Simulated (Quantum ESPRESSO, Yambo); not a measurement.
# Sc2CCl2 (MXene monolayer): G0W0 with Yambo, start to end, part 2 of 3

Wanted: ground state, empty states, screening and self-energy for Sc2CCl2 (MXene monolayer).

Quantum ESPRESSO 7.5 and Yambo 5.3.0; PBE and many-body steps on it, plane waves. Known limits of the many-body steps: not at the basis limit.

So far. Step 2 (Ground state): The gap is indirect, with the least direct gap 0.28 eV higher. Step 3 (Bands along the symmetry lines): The gap is 0.900 eV, as in the run before at this level.

## Step 4: Empty states on the mesh, 9×9×1 mesh, 378 bands

Level of this step: DFT, PBE, plane waves, norm-conserving pseudopotentials (Quantum ESPRESSO).

The sums over transitions need many empty states on a uniform mesh; this step solves for them.

pw.in reads:

```
&control
  calculation = 'nscf'
  prefix = 'x'
  outdir = 'o'
  pseudo_dir = 'pseudo'
/
&system
  ibrav = 0
  nat = 5
  ntyp = 3
  ecutwfc = 74.0
  nbnd = 378
  force_symmorphic = .true.
/
&electrons
  conv_thr = 1e-9
  electron_maxstep = 80
  diago_full_acc = .true.
  diago_thr_init = 5e-6
/
ATOMIC_SPECIES
  C 12.011 C.upf
  Sc 44.956 Sc.upf
  Cl 35.45 Cl.upf
CELL_PARAMETERS angstrom
  3.4457091120 0.0000000000 0.0000000000
  -1.7228545560 2.9840716250 0.0000000000
  0.0000000000 0.0000000000 18.0000000000
ATOMIC_POSITIONS crystal
  C 0.0000000000 0.0000000000 0.5000000000
  Sc 0.3333333333 0.6666666667 0.5683236411
  Sc 0.6666666667 0.3333333333 0.4316763589
  Cl 0.6666666667 0.3333333333 0.6611127467
  Cl 0.3333333333 0.6666666667 0.3388872533
K_POINTS automatic
  9 9 1 0 0 0
```

On the command line:

```bash
OMP_NUM_THREADS=1 mpirun -n 4 pw.x -nk 4 -in pw.in > pw.out
```

What it wrote:

```text
[banner, memory and clock lines left out]
Program PWSCF v.7.5 starts

     Atomic positions and unit cell read from directory:
     o/x.save/

     Message from routine setup:
     using ibrav=0 with symmetry is DISCOURAGED, use correct ibrav instead

     G-vector sticks info

     bravais-lattice index     =            0
     lattice parameter (alat)  =       6.5114  a.u.
     unit-cell volume          =    1248.9842 (a.u.)^3
     number of atoms/cell      =            5
     number of atomic types    =            3
     number of electrons       =        40.00
     number of Kohn-Sham states=          378
     kinetic-energy cutoff     =      74.0000  Ry
     charge density cutoff     =     296.0000  Ry
     Exchange-correlation= PBE
                           (   1   4   3   4   0   0   0)

     celldm(1)=   6.511447  celldm(2)=   0.000000  celldm(3)=   0.000000
     celldm(4)=   0.000000  celldm(5)=   0.000000  celldm(6)=   0.000000

     crystal axes: (cart. coord. in units of alat)
               a(1) = (   1.000000   0.000000   0.000000 )
               a(2) = (  -0.500000   0.866025   0.000000 )
               a(3) = (   0.000000   0.000000   5.223888 )

     reciprocal axes: (cart. coord. in units 2 pi/alat)
               b(1) = (  1.000000  0.577350 -0.000000 )
               b(2) = (  0.000000  1.154701  0.000000 )
               b(3) = (  0.000000 -0.000000  0.191428 )
     Pseudo is Norm-conserving + core correction, Zval =  4.0
     Generated using ONCVPSP code by D. R. Hamann
     Using radial grid of 1248 points,  4 beta functions with:
     Pseudo is Norm-conserving + core correction, Zval = 11.0
     Generated using ONCVPSP code by D. R. Hamann
     Using radial grid of 1662 points,  6 beta functions with:
     Pseudo is Norm-conserving + core correction, Zval =  7.0
     Generated using ONCVPSP code by D. R. Hamann
     Using radial grid of 1028 points,  6 beta functions with:
     C                 4.00    12.01100     C ( 1.00)
     Sc               11.00    44.95600     Sc( 1.00)
     Cl                7.00    35.45000     Cl( 1.00)

     12 Sym. Ops., with inversion, found

   Cartesian axes

     site n.     atom                  positions (alat units)
         1        C      tau(   1) = (   0.0000000   0.0000000   2.6119442  )
         2        Sc     tau(   2) = (  -0.0000000   0.5773503   2.9688593  )
         3        Sc     tau(   3) = (   0.5000000   0.2886751   2.2550291  )
         4        Cl     tau(   4) = (   0.5000000   0.2886751   3.4535792  )
         5        Cl     tau(   5) = (  -0.0000000   0.5773503   1.7703092  )

     number of k points=    12
                       cart. coord. in units 2pi/alat
        k(    1) = (   0.0000000   0.0000000   0.0000000), wk =   0.0246914
        k(    2) = (   0.0000000   0.1283001   0.0000000), wk =   0.1481481
        k(    3) = (   0.0000000   0.2566001   0.0000000), wk =   0.1481481
[...]
k(   11) = (   0.2222222   0.5132002   0.0000000), wk =   0.2962963
        k(   12) = (   0.3333333   0.5773503   0.0000000), wk =   0.0493827

     Dense  grid:   107305 G-vectors     FFT dimensions: (  36,  36, 192)

     The potential is recalculated from file :
     o/x.save/charge-density

     Starting wfcs are   32 randomized atomic wfcs +  346 random wfcs

     Band Structure Calculation

     End of band structure calculation

          k = 0.0000 0.0000 0.0000 ( 13359 PWs)   bands (ev):

   -47.8717 -47.8265 -26.6680 -26.4081 -26.4042 -26.4042 -26.3624 -26.3624
   -14.9053 -14.8760  -8.2138  -3.9565  -3.0841  -1.8837  -1.8837  -1.7106
    -1.7106  -0.3294   0.5526   0.5526   3.0298   3.0298   3.3223   4.3948
[...]
[... 36 further rows ...]
[...]
85.0022  86.2021

          k = 0.0000 0.1283 0.0000 ( 13379 PWs)   bands (ev):

[...]
[... 36 further rows ...]
[...]
85.7841  85.9891

          k = 0.0000 0.2566 0.0000 ( 13393 PWs)   bands (ev):

[...]
24.0693  24.3003  24.4591  24.9088  25.1570  25.3934  25.8338  26.5979
     [... 36 further rows ...]
    85.6269  85.7392  86.0675  86.2925  86.3044  86.4737  86.6368  86.6940
    86.8143  87.0368

          k = 0.0000 0.3849 0.0000 ( 13428 PWs)   bands (ev):

     [... further k-points ...]

     highest occupied, lowest unoccupied level (ev):     0.5526    1.4901

     XML data file, pseudopotentials, collected wavefunctions
```

Elapsed: 4.6 min, on 4 MPI ranks of Arm Neoverse V1, shared host; peak memory 2 GiB.

Numbers from this step:

| Quantity | Value |
| --- | --- |
| gap | 0.9376 eV |
| k of the valence top | 0, 0, 0 |
| k of the conduction bottom | 0, 0.4444, 0 |
| least direct gap | 1.222 eV |
| k points computed | 12 |
| lowest point of the top converged band, above the valence top | 85.4365 eV |

On this mesh the gap is 0.938 eV. The earlier step found 0.900 eV, so this mesh misses an edge.

## Step 5: Conversion and set-up

This step: Yambo 5.3.0; conversion and set-up on PBE, plane waves, norm-conserving pseudopotentials.

The states are converted to the many-body program's format and the q mesh is built.

On the command line:

```bash
(cd o/x.save; p2y > p2y.log; mv SAVE ../..); yambo > setup.log
```

What it wrote:

```text
 Yambo, version 5.3.0

 [02] CORE Variables Setup
 =========================

  [02.01] Unit cells
  ==================

  Cell kind             :  HCP
  Atoms in the cell     :  C  Sc  Cl
  number of C  atoms    :  1
  number of Sc atoms    :  2
  number of Cl atoms    :  2

  List of atomic masses
  Mass of C     :  12.01100
  Mass of Sc    :  44.95600
  Mass of Cl    :  35.45000

  List of atomic coordinates    : [cc]
  C1       :   0.00000   0.00000  17.00754  order 1
  Sc1       : -0.32557E-09   3.7594       19.332      order 2
  Sc2       :   3.25572   1.87969  14.68350  order 3
  Cl1       :   3.25572   1.87969  22.48780  order 4
  Cl2       : -0.32557E-09   3.7594       11.527      order 5

  Alat factors          :   6.51145   5.63908  34.01507 [a.u.]
  Direct lattice volume :   1248.98    [a.u.]
  Direct lattice vectors:  A[ 1 ]  A[ 2 ]  A[ 3 ]
   A[ 1 ]:  1.000000  0.000000  0.000000  [iru]
   6.511447  0.000000  0.000000  [cc]
   A[ 2 ]: -0.500000  1.000000  0.000000  [iru]
  -3.255723  5.639078  0.000000  [cc]
   A[ 3 ]:  0.000000  0.000000  1.000000  [iru]
    0.00000   0.00000  34.01507  [cc]

  Recip. lattice volume :  0.198602 [a.u.]
  Recip. lattice vectors:  B[ 1 ]  B[ 2 ]  B[ 3 ]
   B[ 1 ]:  1.000000  0.500000  0.000000  [iku]
   0.964945  0.557111 -0.000000  [cc]
   B[ 2 ]:  0.000000  1.000000  0.000000  [iku]
   0.000000  1.114222  0.000000  [cc]
   B[ 3 ]:  0.000000  0.000000  1.000000  [iku]
   0.000000 -0.000000  0.184718  [cc]

  [02.02] Symmetries
  ==================

  Inversion symmetry    : yes
  Spatial inversion     : yes
  Inversion index       :   7
  K-space Time-reversal : no
  Magnetic symmetries   : no
  Group table correct   : yes
  Symmetries units      :  [cc]

   [S  1]:   1.0000       0.0000       0.0000     -0.20893E-17   1.0000       0.0000       0.0000       0.0000       1.0000
   [S  2]:   1.0000       0.0000       0.0000     -0.20893E-17  -1.0000       0.0000       0.0000       0.0000      -1.0000
   [S  3]: -0.500000  0.866025  0.000000 -0.866025 -0.500000  0.000000  0.000000  0.000000  1.000000
[...]
[S 11]:  0.500000  0.866025  0.000000  0.866025 -0.500000  0.000000  0.000000  0.000000  1.000000
   [S 12]:  0.500000 -0.866025  0.000000 -0.866025 -0.500000  0.000000  0.000000  0.000000  1.000000

  [02.03] Reciprocal space
  ========================

  nG shells         :   5044
  nG charge         :  107305
  nG WFs            :  16549
  nC WFs            :  13468
  G-vecs. in first 80 shells:  [ Number ]
    1   3   5   7   9  11  13  19  31
    43   55   57   69   81   83   95   97  109
   111  123  129  141  153  165  177  179  191
[...]
773   775   787   793   805   817   829   853
  ...
  Shell energy in first 80 shells:  [ mHa ]
[...]
WF components:  13379
  K [ 3]         [rlu]:  0.000000  0.222222  0.000000
         WF components:  13393
[...]
K [ 8]         [rlu]:  0.111111  0.333333  0.000000
[...]
K [ 9]         [rlu]:  0.111111  0.444444  0.000000
[...]
K [10]         [rlu]:  0.222222  0.222222  0.000000
[...]
K [11]         [rlu]:  0.222222  0.333333  0.000000
         WF components:  13468
  K [12]         [rlu]:  0.333333  0.333333  0.000000
         WF components:  13461

  [02.05] Energies & Occupations
  ==============================

  [X] === General ===
  [X] Electronic Temperature                        :  0.000000  0.000000 [eV K]
  [X] Bosonic    Temperature                        :  0.000000  0.000000 [eV K]
  [X] Finite Temperature mode                       : no
  [X] El. density                                   :  0.21612E+24 [cm-3]
  [X] Fermi Level                                   :  0.552557 [eV]

  [X] === Gaps and Widths ===
  [X] Conduction Band Min                           :  0.937585 [eV]
  [X] Valence Band Max                              :  0.000000 [eV]
  [X] Filled Bands                                  :  20
  [X] Empty Bands                                   :    21   378
  [X] Direct Gap                                    :  1.221756 [eV]
  [X] Direct Gap localized at k                     :   5
  [X] Indirect Gap                                  :  0.937585 [eV]
  [X] Indirect Gap between kpts                     :   1   5
  [X] Last valence band width                       :  0.678224 [eV]
  [X] 1st conduction band width                     :  2.041753 [eV]

  E @ K [ 1]:  [eV]
  -48.42423 -48.37908 -27.22051 -26.96069 -26.95679 -26.95679 -26.91496 -26.91496
[...]
occ @ K [ 1]
[...]
E @ K [ 2]:  [eV]
[...]
occ @ K [ 2]
[...]
E @ K [ 3]:  [eV]
[...]
occ @ K [ 3]
[...]
E @ K [ 8]:  [eV]
[...]
occ @ K [ 8]
[...]
E @ K [ 9]:  [eV]
[...]
occ @ K [ 9]
[...]
E @ K [10]:  [eV]
[...]
occ @ K [10]
[...]
E @ K [11]:  [eV]
[...]
occ @ K [11]
[...]
E @ K [12]:  [eV]
[...]
occ @ K [12]
[...]
0.000000  0.000000  0.000000  0.000000  0.000000  0.000000  0.000000  0.000000
   0.000000  0.000000  0.000000  0.000000  0.000000  0.000000  0.000000  0.000000

 [03] Transferred momenta grid and indexing
 ==========================================

 IBZ Q-points                                      :  12
 BZ  Q-points                                      :   81

 K/Q-points units:
 rlu = crystal or reduced units; cc = cartesian coordinates; iku = interal k-units

 Q [ 1]         [rlu]:  0.000000  0.000000  0.000000
 Q [ 2]         [rlu]: -0.26806E-18  0.11111       0.0000
 Q [ 3]         [rlu]: -0.53612E-18  0.22222       0.0000
[...]
Q [ 8]         [rlu]:  0.111111  0.333333  0.000000
 Q [ 9]         [rlu]:  0.111111  0.444444  0.000000
 Q [10]         [rlu]:  0.222222  0.222222  0.000000
 Q [11]         [rlu]:  0.222222  0.333333  0.000000
 Q [12]         [rlu]:  0.333333  0.333333  0.000000

  [03.01] X indexes
  =================

   [03.01.01] Sigma indexes
   ========================

 [06] Game Over & Game summary
```

(Continued in part 3 of 3.)

[Paths, hosts, dates, memory and timing lines, banners, echoed tables and standing remarks are left out of the program output.]

[Logs are printed without paths, hosts, clocks, repeated set-up lines and the standing remarks that a program may print on its own settings, such as how far it seeks lower states.]

[Runs of the session that timed out or met a known fault of the program may be left out.]

[Hosts, paths, dates, database ids (printed as entryN), source tags and the programs' standing remarks are cut or masked in the printed files.]
